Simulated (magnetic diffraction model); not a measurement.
**Solving a magnetic structure from powder neutron data: K₂ScMnI₆**

Space group P4/mbm (no. 127), a = 8.0030 Å, c = 11.3020 Å.

| site | atom | x | y | z |
| --- | --- | --- | --- | --- |
| 4e | I | 1/2 | 1/2 | 0.7445 |
| 4g | I | 0.7517 | 0.7483 | 0 |
| 4h | I | 0.7253 | 0.2253 | 1/2 |
| 2a | Mn | 1/2 | 1/2 | 0 |
| 2b | Sc | 0 | 0 | 1/2 |
| 4f | K | 1/2 | 0 | 0.2480 |

The compound is invented for this exercise: a known structure type with other elements, its cell scaled to their sizes and not relaxed.

Only Mn is taken to order (form factors of Mn2+); orders and moment sizes are assumed, and not adapted to the symmetry. Radiation: neutrons of λ = 2.36 Å, 5° to 55°; isotropic B of 0.44 Å² (I), 0.43 Å² (Mn), 0.45 Å² (Sc) and 0.51 Å² (K). The intensities are simulated: I ∝ L Σ (|F_N|² + |F_M⊥|²) for unpolarised neutrons, with F_M = 2.695 fm/μB × Σ f(s) S exp(2πi Q·r) exp(−B s²) at Q = H ± k (one set where k and −k are equivalent), only the part normal to Q counting and L = 1/(sin²θ cos θ). For collinear order S is the moment m, which repeats by lattice and centring translations R with the sign exp(−2πi k·R). Form factors are spin-only for 3d ions and dipole or tabulated for f ions, scattering lengths are Sears's of 1992, and absorption is left out. A label names one of the reflections at its angle. The strongest nuclear line in the range is 100, and lines under 0.2 are left out.

Above the ordering temperature:

```tsv
2θ (°)	index	I
11.99	(0 0 1)	84.8
24.07	(1 1 0)	21.6
24.11	(0 0 2)	11.3
26.97	(1 1 1)	68.5
34.30	(2 0 0)	2.8
34.33	(1 1 2)	4.3
36.46	(2 0 1)	41.5
36.51	(0 0 3)	8.5
38.50	(2 1 0)	1.6
40.47	(2 1 1)	2.1
42.36	(2 0 2)	100.0
44.21	(1 1 3)	21.5
45.94	(2 1 2)	2.2
49.30	(2 2 0)	92.7
49.37	(0 0 4)	48.0
50.92	(2 2 1)	18.9
50.96	(2 0 3)	19.9
54.10	(2 1 3)	1.3
```

Below it (cell unchanged):

```
2θ (°)      I
 11.99   84.8
 16.96   22.5
 20.82   38.4
 24.07   21.6
 24.11   11.3
 26.97   68.5
 29.62   21.4
 34.30    2.8
 34.33    4.3
 36.46   41.5
 36.51    8.5
 38.50    8.2
 40.47   14.9
 40.51   10.6
 42.36  100.0
 44.21   21.5
 45.94   12.8
 49.30   92.7
 49.37   48.0
 50.92   18.9
 50.96   19.9
 52.51    1.4
 52.58    5.2
 54.06    2.7
 54.10    8.8
```

**Question.** Find the propagation vector, then choose among these models:
A. collinear moments along [001], 4.58 μB on Mn; signs + at (1/2, 1/2, 0), + at (0, 0, 0)
B. collinear moments along [110], 4.58 μB on Mn; signs + at (1/2, 1/2, 0), − at (0, 0, 0)
C. collinear moments along [110], 4.58 μB on Mn; signs + at (1/2, 1/2, 0), + at (0, 0, 0)
D. collinear moments along [001], 4.58 μB on Mn; signs + at (1/2, 1/2, 0), − at (0, 0, 0)

No line moves, and magnetic intensity falls on nuclear lines such as the one at 40.47°; new lines at (1 0 0), (1 0 1) and (1 0 2) have whole indices that obey the lattice centring, at places with no nuclear intensity to speak of, so the magnetic cell equals the chemical primitive cell: k = 0.

Magnetic intensity, observed (below minus above) and for each model:

| 2θ (°) | index | observed | A | B | C | D |
| --- | --- | --- | --- | --- | --- | --- |
| 11.99 | (0 0 1) | <0.2 | <0.2 | <0.2 | 46.6 | <0.2 |
| 16.96 | (1 0 0) | 22.5 | <0.2 | 22.5 | <0.2 | 44.9 |
| 20.82 | (1 0 1) | 38.4 | <0.2 | 38.4 | <0.2 | 38.4 |
| 24.07 | (1 1 0) | <0.2 | 20.8 | <0.2 | 10.4 | <0.2 |
| 26.97 | (1 1 1) | <0.2 | 25.6 | <0.2 | 19.2 | <0.2 |
| 29.62 | (1 0 2) | 21.4 | <0.2 | 21.4 | <0.2 | 8.5 |
| 36.46 | (2 0 1) | <0.2 | 13.6 | <0.2 | 8.5 | <0.2 |
| 40.47 | (2 1 1) | 12.7 | <0.2 | 12.7 | <0.2 | 21.2 |

Model B matches.

The absence at (0 0 1) is telling: the sublattices cancel there.

The structure used: k = (0 0 0), collinear moments along [110], 4.58 μB on Mn; signs + at (1/2, 1/2, 0), − at (0, 0, 0).

[Logs are printed without paths, hosts, clocks, repeated set-up lines and the standing remarks that a program may print on its own settings, such as how far it seeks lower states.]
